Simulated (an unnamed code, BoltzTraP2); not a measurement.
# MgPbSe2 (invented, alpha-NaFeO2 type): band edges, effective masses and transport, part 2 of 4

Wanted: the gap, valleys, effective masses and constant-relaxation-time transport of MgPbSe2 (invented, alpha-NaFeO2 type).

unnamed code; DFT LDA, scalar-relativistic, plane waves, PAW.

So far, gap on the ground-state mesh (eV): step 2 (a first look on a coarse mesh) 1.13; step 3 (relaxing cell and atoms) 0.552; step 4 (relaxing cell and atoms, k-mesh 12×12×12, smearing width 0.02 eV) 0.545. The relaxed cell has a = 4.033, c = 20.118 Å (conventional setting).

### Step 5. Tighter thresholds

The runs that follow take small differences, which need a base closer to rest than an ordinary relaxation gives.

Contents of input.yaml:

```yaml
crystal:
  lattice:
    - [2.0165496309, 1.1642556372, 6.705997791]
    - [-2.0165496309, 1.1642556372, 6.705997791]
    - [0.0, -2.3285107796, 6.7059978769]
  atoms:
    - { symbol: Mg, position: [1.0, 0.0, 0.0] }
    - { symbol: Pb, position: [0.5, 0.5, 0.5] }
    - { symbol: Se, position: [0.2614441919, 0.2614441919, 0.2614441919] }
    - { symbol: Se, position: [0.7385558081, 0.7385558081, 0.7385558081] }
kpoints:
  mp_grid: { grid: [12, 12, 12] }
hamiltonian:
  xc: lda
scf:
  occupations: { method: fixed }
output:
  forces: true
  stress: true
  eigenvalues: true
relax:
  adjacent_minimum: "off"
  f_tol: 0.001
  max_steps: 60
  cell: { stress_tol: 0.01 }
```

The run is started by

```sh
$ dft run input.yaml --threads 2 --pin off --max-ram 5120MiB --backend cpu --events-out ev --progress --plain --runs-dir out
```

Numbers of over 12 decimals in the logs are rounded to 6 here.

Log:

```text
[...]
Crystal: 4 atoms, lattice volume = 94.465 Å³
Basis set: ecut = 420 eV, 1865 PW (Γ), FFT grids on a1−a3, a2−a3, a3
Bands: 34, of which v1, the nominal top of the filled ones, is band 28 counted from 1 (27 counted from 0)
Symmetry: 12 space group operations
[...]
k-points: 189 of 1728
[...]
--- Relaxed structure (2 steps of the walk, 2 accepted, 1 SCFs on fresh bases) ---
[...]
cell:  # Å, volume = 94.4814 Å³
    - [2.016592, 1.164280, 6.706865]
    - [-2.016592, 1.164280, 6.706865]
    - [0, -2.328560, 6.706865]
  atoms:
    - { symbol: Mg, position: [1.0, 5.551115123125783e-17, 0.0] }
    - { symbol: Pb, position: [0.5, 0.5, 0.500000] }
    - { symbol: Se, position: [0.261438, 0.261438, 0.261438] }
    - { symbol: Se, position: [0.738562, 0.738562, 0.738562] }
[key lines of the parts left out:]
SCF converged after 6 iterations
Free energy (F): -24273.945289 eV
Fermi energy:    9.443372 eV
P = ⅓ Tr σ = -0.0036 GPa (-0.036 kbar)
```

The job ended after 31 s (2 threads of Intel Xeon Platinum 8488C (Sapphire Rapids), shared host; peak memory 0.76 GiB; 61 s of CPU time).

Little changed from the start: no atom moved by 0.005 Å and no cell edge by 0.1 %.

Numbers from this step:

| Property | Result |
| --- | --- |
| pressure | -0.003597 GPa |
| gap on the ground-state mesh | 0.5452 eV |
| direct gap on the ground-state mesh | 0.7661 eV |

### Step 6. Band mesh and path

Transport needs the bands over the whole zone. They are solved at fixed density on 18×18×18 points, with empty bands.

Contents of input.yaml:

```yaml
crystal:
  lattice:
    - [2.0165921138, 1.1642801647, 6.7068645953]
    - [-2.0165921138, 1.1642801647, 6.7068645953]
    - [0.0, -2.3285598346, 6.7068646812]
  atoms:
    - { symbol: Mg, position: [1.0, 0.0, 0.0] }
    - { symbol: Pb, position: [0.5, 0.5, 0.5] }
    - { symbol: Se, position: [0.2614381799, 0.2614381799, 0.2614381799] }
    - { symbol: Se, position: [0.7385618201, 0.7385618201, 0.7385618201] }
kpoints:
  mp_grid: { grid: [12, 12, 12] }
  band_path:
    path:
      - [[0.0, 0.0, 0.0], [0.5, 0.5, 0.5], [0.81324312, 0.18675688, 0.5]]
      - [[0.5, -0.18675688, 0.18675688], [0.5, 0.0, 0.0], [0.0, 0.0, 0.0], [0.34337844, -0.34337844, 0.0]]
      - [[0.65662156, 0.0, 0.34337844], [0.5, 0.0, 0.5], [0.0, 0.0, 0.0]]
    npoints: 8
hamiltonian:
  xc: lda
scf:
  occupations: { method: gaussian, width: 0.01 }
  n_extra_bands: 10
output:
  eigenvalues: true
  boltztrap: { nscf_kmesh: [18, 18, 18] }
checkpoint:
  read: start.run
  write: ck
  compress: false
  write_wavefunctions: false
  write_every: 100000
```

Log:

```text
[...]
Crystal: 4 atoms, lattice volume = 94.481 Å³
Basis set: ecut = 420 eV, 1865 PW (Γ), FFT grids on a1−a3, a2−a3, a3
Bands: 38, of which v1, the nominal top of the filled ones, is band 28 counted from 1 (27 counted from 0)
Symmetry: 12 space group operations
[...]
k-points: 189 of 1728
[...]
SCF iter   3: F=-24273.945289 eV  HF=-24273.945289 eV  |F-HF|=8.00e-11  |Δ(HF+E_count)|=  8.73e-11  Δρ=2.73e-7  dr2=6.20e-11  ethr=1.00e-12  ⟨swp⟩=1.0  Hψ=15128  notcnv=0
SCF 1 converged in 3 iterations: F = -24273.945289 eV  dr2 = 6.20e-11
[...]
NSCF: frozen V_eff on 59 k-points
[...]
SCF converged after 3 iterations
Free energy (F): -24273.945289 eV
[...]
Internal energy: -24273.945289 eV  (E = F + TS)
E sigma→0 (E₀):  -24273.945289 eV
Fermi energy:    9.715863 eV
[...]
--- Band table (eV; the first three rows and the last of 189) ---
  k-point 0: bands = [... 24 lower, 7.5474, 7.5474, 7.7229, 7.7229, 10.8012, 12.0110, 12.0110, 13.1824, ... 6 higher]
  k-point 1: bands = [... 24 lower, 7.4605, 7.6179, 7.6514, 8.0827, 11.0771, 11.5037, 12.1244, 13.8363, ... 6 higher]
  k-point 2: bands = [... 24 lower, 7.2522, 7.4589, 7.5278, 8.3795, 10.9901, 11.7097, 12.3802, 13.9780, ... 6 higher]
  k-point 188: bands = [... 24 lower, 7.3333, 7.9323, 7.9323, 9.4434, 10.2094, 12.3762, 12.3762, 12.8150, ... 6 higher]
```

Elapsed: 33 s, on 2 threads; peak memory 1.1 GiB; 64 s of CPU time.

The electronic bands at the labelled points (eV, zero at the Fermi level of the run; v1 is the highest filled band, c1 the lowest empty one):

```
     point     v4     v3     v2     v1    c1    c2    c3    c4
         Γ  -2.17  -2.17  -1.99  -1.99  1.08  2.29  2.29  3.47
   halfway  -2.30  -1.86  -1.86  -1.25  0.92  2.46  2.46  3.33
         T  -2.38  -1.78  -1.78  -0.27  0.49  2.66  2.66  3.10
   halfway  -3.40  -2.93  -2.74  -1.81  1.34  2.40  2.56  3.92
        H2  -4.76  -3.34  -3.25  -2.08  0.59  2.06  3.26  4.59
jump to H0  -4.76  -3.34  -3.25  -2.08  0.59  2.06  3.26  4.59
   halfway  -4.34  -3.87  -3.43  -1.29  1.70  1.80  2.13  4.81
         L  -4.25  -3.05  -3.00  -1.96  0.37  2.40  3.00  3.85
   halfway  -2.70  -2.51  -2.46  -1.50  1.36  1.96  2.89  3.97
         Γ  -2.17  -2.17  -1.99  -1.99  1.08  2.29  2.29  3.47
   halfway  -3.79  -3.12  -1.82  -1.12  1.22  2.30  2.61  3.81
        S0  -4.34  -3.81  -2.97  -2.06  0.97  1.65  3.30  4.60
jump to S2  -4.34  -3.81  -2.97  -2.06  0.97  1.65  3.30  4.60
   halfway  -3.70  -3.08  -2.93  -2.42  0.91  1.30  2.81  3.36
         F  -3.81  -3.67  -2.10  -2.06  0.27  1.98  2.16  2.54
   halfway  -3.06  -2.27  -2.04  -1.51  0.56  2.64  2.67  3.92
         Γ  -2.17  -2.17  -1.99  -1.99  1.08  2.29  2.29  3.47
```

On this path the gap is indirect, 0.55 eV, with the valence top at T and the conduction bottom at F. The least direct gap is 0.77 eV.

### Step 7. Search between mesh points

An extremum need not lie on a mesh point. Small steps around each candidate give slope and curvature, and a Newton step moves towards the true extremum.

input.yaml, the sections that differ from step 6:

```yaml
kpoints:
  mp_grid: { grid: [12, 12, 12] }
output:
  eigenvalues: true
  eigenstates:
    kpoints:
      - [0.222222222, -0.5, -0.222222222]
      - [0.238499584, -0.516277362, -0.222222222]
      - [0.231619963, -0.49060226, -0.241017699]
      - [0.276358138, -0.445864085, -0.168086306]
      - [0.240377261, -0.504864627, -0.235512631]
      - [0.227086849, -0.518155039, -0.208931813]
      - [0.272011928, -0.47322996, -0.183942349]
      - [0.195452182, -0.549789706, -0.260502096]
      - [0.267147301, -0.455074921, -0.197232758]
      - [0.190587555, -0.531634667, -0.273792505]
      - [0.205944861, -0.483722638, -0.222222222]
      - [0.212824482, -0.50939774, -0.203426745]
      - [0.168086307, -0.554135915, -0.276358138]
      - [0.204067183, -0.495135373, -0.208931813]
      - [0.217357595, -0.481844961, -0.235512631]
      - [0.172432517, -0.52677004, -0.260502096]
      - [0.248992262, -0.450210294, -0.183942349]
      - [0.177297143, -0.544925079, -0.247211686]
      - [0.253856889, -0.468365333, -0.17065194]
# crystal, hamiltonian, scf, checkpoint: as in step 6
```

Log:

```text
[...]
Crystal: 4 atoms, lattice volume = 94.481 Å³
Basis set: ecut = 420 eV, 1865 PW (Γ), FFT grids on a1−a3, a2−a3, a3
Bands: 38, of which v1, the nominal top of the filled ones, is band 28 counted from 1 (27 counted from 0)
Symmetry: 12 space group operations
[...]
k-points: 189 of 1728
[...]
SCF iter   3: F=-24273.945289 eV  HF=-24273.945289 eV  |F-HF|=8.00e-11  |Δ(HF+E_count)|=  8.73e-11  Δρ=2.73e-7  dr2=6.20e-11  ethr=1.00e-12  ⟨swp⟩=1.0  Hψ=15128  notcnv=0
SCF 1 converged in 3 iterations: F = -24273.945289 eV  dr2 = 6.20e-11
[...]
SCF converged after 3 iterations
Free energy (F): -24273.945289 eV
[...]
Internal energy: -24273.945289 eV  (E = F + TS)
E sigma→0 (E₀):  -24273.945289 eV
Fermi energy:    9.715863 eV
[...]
--- Band table (eV; the first three rows and the last of 189) ---
  k-point 0: bands = [... 24 lower, 7.5474, 7.5474, 7.7229, 7.7229, 10.8012, 12.0110, 12.0110, 13.1824, ... 6 higher]
  k-point 1: bands = [... 24 lower, 7.4605, 7.6179, 7.6514, 8.0827, 11.0771, 11.5037, 12.1244, 13.8363, ... 6 higher]
  k-point 2: bands = [... 24 lower, 7.2522, 7.4589, 7.5278, 8.3795, 10.9901, 11.7097, 12.3802, 13.9780, ... 6 higher]
  k-point 188: bands = [... 24 lower, 7.3333, 7.9323, 7.9323, 9.4434, 10.2094, 12.3762, 12.3762, 12.8150, ... 6 higher]
```

Elapsed: 9.7 s, on 2 threads; peak memory 0.75 GiB; 19 s of CPU time.

### Step 8. Locating the extrema

input.yaml, the sections that differ from step 7:

```yaml
output:
  eigenvalues: true
  eigenstates:
    kpoints:
      - [0.232437194, -0.5, -0.232437194]
      - [0.237862981, -0.505425787, -0.232437194]
      - [0.235569774, -0.49686742, -0.238702352]
      - [0.250482499, -0.481954695, -0.214391888]
      - [0.238488873, -0.501621542, -0.23686733]
      - [0.234058736, -0.50605168, -0.228007057]
      - [0.249033762, -0.491076653, -0.219677236]
      - [0.223513847, -0.516596569, -0.245197151]
      - [0.24741222, -0.485024974, -0.224107372]
      - [0.221892305, -0.510544889, -0.249627288]
      - [0.227011406, -0.494574213, -0.232437194]
      - [0.229304613, -0.50313258, -0.226172035]
      - [0.214391888, -0.518045305, -0.250482499]
      - [0.226385514, -0.498378458, -0.228007057]
      - [0.230815651, -0.49394832, -0.23686733]
      - [0.215840625, -0.508923347, -0.245197151]
      - [0.24136054, -0.483403431, -0.219677236]
      - [0.217462167, -0.514975026, -0.240767015]
      - [0.242982082, -0.489455111, -0.215247099]
# crystal, kpoints, hamiltonian, scf, checkpoint: as in step 7
```

Log:

```text
[...]
Crystal: 4 atoms, lattice volume = 94.481 Å³
Basis set: ecut = 420 eV, 1865 PW (Γ), FFT grids on a1−a3, a2−a3, a3
Bands: 38, of which v1, the nominal top of the filled ones, is band 28 counted from 1 (27 counted from 0)
Symmetry: 12 space group operations
[...]
k-points: 189 of 1728
[...]
--- Band table (eV; the first three rows and the last of 189) ---
  k-point 0: bands = [... 24 lower, 7.5474, 7.5474, 7.7229, 7.7229, 10.8012, 12.0110, 12.0110, 13.1824, ... 6 higher]
  k-point 1: bands = [... 24 lower, 7.4605, 7.6179, 7.6514, 8.0827, 11.0771, 11.5037, 12.1244, 13.8363, ... 6 higher]
  k-point 2: bands = [... 24 lower, 7.2522, 7.4589, 7.5278, 8.3795, 10.9901, 11.7097, 12.3802, 13.9780, ... 6 higher]
  k-point 188: bands = [... 24 lower, 7.3333, 7.9323, 7.9323, 9.4434, 10.2094, 12.3762, 12.3762, 12.8150, ... 6 higher]
[key lines of the parts left out:]
SCF converged after 3 iterations
Free energy (F): -24273.945289 eV
Fermi energy:    9.715863 eV
```

It took 9.7 s on 2 threads; peak memory 0.73 GiB.

### Step 9. Curvature at the band edges

The curvature is taken from levels at small steps around each extremum, in 13 directions and at two step lengths.

input.yaml, the sections that differ from step 8:

```yaml
output:
  eigenvalues: true
  eigenstates:
    kpoints:
      - [0.0, -0.5, -0.5]
      - [0.002567605, -0.502567605, -0.5]
      - [0.001482408, -0.498517592, -0.502964814]
      - [0.008539445, -0.491460555, -0.491460555]
      - [0.002863791, -0.50076735, -0.50209644]
      - [0.00076735, -0.502863791, -0.49790356]
      - [0.00785387, -0.495777271, -0.4939617]
      - [-0.004222729, -0.50785387, -0.5060383]
      [... 204 more points cut here ...]
# crystal, kpoints, hamiltonian, scf, checkpoint: as in step 8
```

Log:

```text
[...]
Crystal: 4 atoms, lattice volume = 94.481 Å³
Basis set: ecut = 420 eV, 1865 PW (Γ), FFT grids on a1−a3, a2−a3, a3
Bands: 38, of which v1, the nominal top of the filled ones, is band 28 counted from 1 (27 counted from 0)
Symmetry: 12 space group operations
[...]
k-points: 189 of 1728
[...]
SCF iter   3: F=-24273.945289 eV  HF=-24273.945289 eV  |F-HF|=8.00e-11  |Δ(HF+E_count)|=  8.73e-11  Δρ=2.73e-7  dr2=6.20e-11  ethr=1.00e-12  ⟨swp⟩=1.0  Hψ=15128  notcnv=0
SCF 1 converged in 3 iterations: F = -24273.945289 eV  dr2 = 6.20e-11
[...]
SCF converged after 3 iterations
Free energy (F): -24273.945289 eV
[...]
Internal energy: -24273.945289 eV  (E = F + TS)
E sigma→0 (E₀):  -24273.945289 eV
Fermi energy:    9.715863 eV
[...]
--- Band table (eV; the first three rows and the last of 189) ---
  k-point 0: bands = [... 24 lower, 7.5474, 7.5474, 7.7229, 7.7229, 10.8012, 12.0110, 12.0110, 13.1824, ... 6 higher]
  k-point 1: bands = [... 24 lower, 7.4605, 7.6179, 7.6514, 8.0827, 11.0771, 11.5037, 12.1244, 13.8363, ... 6 higher]
  k-point 2: bands = [... 24 lower, 7.2522, 7.4589, 7.5278, 8.3795, 10.9901, 11.7097, 12.3802, 13.9780, ... 6 higher]
  k-point 188: bands = [... 24 lower, 7.3333, 7.9323, 7.9323, 9.4434, 10.2094, 12.3762, 12.3762, 12.8150, ... 6 higher]
```

Run time: 17 s. Hardware: 2 threads; peak memory 0.74 GiB; 34 s of CPU time.

Numbers from this step:

* gap: 0.5452 eV
* least direct gap at the extrema: 0.7661 eV

Principal masses from central differences at 0.008 and 0.03 1/Å; none where several bands meet, where no mass tensor could be fitted or where the gap at the point is too small for a parabola. Band extrema:

```
      band            point      k1    k2       k3  valleys in the zone  degeneracy  E - E_VBM (eV)  direct gap there (eV)  m1 (m_e)  m2 (m_e)  m3 (m_e)  DOS mass of one valley (m_e)  conductivity mass (m_e)  non-parabolicity (1/eV)
conduction                F       0  -0.5     -0.5                    3           1          0.5452                  2.329     0.133     0.202      2.18                         0.388                    0.232                        -
conduction                L       0     0     -0.5                    3           1          0.6442                  2.332     0.163     0.214     0.571                         0.271                    0.239                        -
conduction  (0.23,0.5,0.77)  0.2326  -0.5  -0.2326                    6           1          0.6586                  2.998     0.176     0.372     0.485                         0.317                    0.288                        -
   valence                T    -0.5  -0.5     -0.5                    1           1               0                 0.7661     0.118     0.451     0.451                         0.289                    0.233                     0.98
```

Cartesian directions of the cell. Directional masses, by row:

```
      band            point  branch from the edge  offset from the edge (eV)  m along 100 (m_e)  m along 010 (m_e)  m along 001 (m_e)  m along 110 (m_e)  m along 101 (m_e)  m along 011 (m_e)  m along 111 (m_e)
conduction                F                     1                          0              0.465              0.249              0.148              0.682              0.157              0.154              0.191
conduction                L                     1                          0              0.163              0.555              0.216              0.252              0.186              0.353              0.254
conduction  (0.23,0.5,0.77)                     1                          0              0.449              0.395              0.176              0.378              0.265              0.238              0.277
   valence                T                     1                          0               0.45              0.451              0.118               0.45              0.187              0.187              0.233
```

The refined gap is 0.545 eV, within a few meV of the value on the ground-state mesh. Spin–orbit coupling is left out, and with these heavy atoms it can move the edges and change the masses.

[end of part 2 of 4]

[Launcher and loader lines and one remark on files are left out of these logs.]

[Logs are printed without paths, hosts, clocks, repeated set-up lines and the standing remarks that a program may print on its own settings, such as how far it seeks lower states.]

[Hosts, paths, dates, database ids (printed as entryN), source tags and the programs' standing remarks are cut or masked in the printed files.]
